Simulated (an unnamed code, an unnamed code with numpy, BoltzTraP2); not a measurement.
# LuSb (invented, started as zincblende): Seebeck coefficient, 600 K against p-type doping, fitted and tested on a withheld row

System: LuSb (invented, started as zincblende), 1 Lu and 1 Sb in the cell, space group F-43m. Cell as run: a = 4.769, b = 4.769, c = 4.769 Å, angles 60.0, 60.0, 60.0°, 2 atoms. From the study “Carriers in LuSb (invented, started as zincblende)”.

Method: DFT PBEsol, scalar-relativistic, plane waves, PAW (unnamed code). Settings shared by all rows: cutoff 420 eV. Semilocal functionals usually give gaps that are too small, and light masses that are too light along with them. Spin–orbit coupling is left out, which can shift and split bands of the heavier elements. The structure was built on a prototype and is not known to exist; its stability against other structures was not tested.

Boltzmann transport in rigid bands with a constant relaxation time, without phonon drag. Mean of the diagonal.

Computed values, one withheld:

```tsv
p-type doping (cm⁻³)	Seebeck coefficient, 600 K (μV/K)
1.000e17	1056.1
1.000e18	858.2
3.000e18	763.5
1.000e19	?
3.000e19	565.2
1.000e20	461.8
3.000e20	368.0
1.000e21	267.3
```

Choose a law, fit it, and give the withheld Seebeck coefficient, 600 K (p-type doping = 1.000e19 cm⁻³).

**Law.** For a non-degenerate semiconductor the Seebeck coefficient moves by (k/e) ln 10 = 198 μV/K for each decade of carriers, a straight line in log10 n. Only rows with |S| over 200 μV/K (a picked bound, near the onset of degeneracy) and past any maximum of |S| are used. In symbols, S = c0 + c1 log10 n, with Seebeck coefficient, 600 K in μV/K.

**Fit.** Least squares on 7 rows: the means are 19.2044 for log10 n and 620.014 for the value; the sums about the means are Sxx = 12.39 and Sxy = -2447.41. So c1 = Sxy/Sxx = -197.531 and c0 = 620.014 − c1 × 19.2044 = 4413.48.

```tsv
p-type doping (cm⁻³)	log10 n	computed	fit	computed − fit
1.000e17	17	1056.1	1055.45	0.65
1.000e18	18	858.2	857.92	0.28
3.000e18	18.477	763.5	763.70	-0.20
3.000e19	19.477	565.2	566.17	-0.97
1.000e20	20	461.8	462.86	-1.06
3.000e20	20.477	368.0	368.64	-0.64
1.000e21	21	267.3	265.33	1.97
```

The slope is -198 μV/K a decade, 100 % of the non-degenerate 198.

**Prediction.** At p-type doping = 1.000e19 cm⁻³, log10 n = 19, so the law predicts 660.39 μV/K. The computed value is 659.8 μV/K, 0.59 below the prediction (0.1 % of it). The row lies between fitted rows, so this is an interpolation. The miss is smaller than the rms residual of the fit, 0.99.

Measured cost of this study's runs, whether or not they are used above (unnamed code, PBEsol, LuSb, 2 atoms, cutoff 420 eV), all on 2 threads of Arm Neoverse V2, shared host:

| run | k-mesh | dense mesh | runs | wall time |
| --- | --- | --- | --- | --- |
| SCF | 4×4×4 | – | 1 | 1.3 s |
| cell relaxation | 6×6×6 | – | 1 | 20 s |
| cell relaxation | 8×8×8 | – | 3 | 8.7 to 14 s each |
| SCF, dense-mesh levels and bands, from a saved state | 8×8×8 | 18×18×18 | 1 | 22 s |
| SCF and states at listed k-points, from a saved state | 8×8×8 | – | 1 | 14 s |

[Launcher and loader lines and one remark on files are left out of these logs.]

[Logs are printed without paths, hosts, clocks, repeated set-up lines and the standing remarks that a program may print on its own settings, such as how far it seeks lower states.]

[Hosts, paths, dates, database ids (printed as entryN), source tags and the programs' standing remarks are cut or masked in the printed files.]
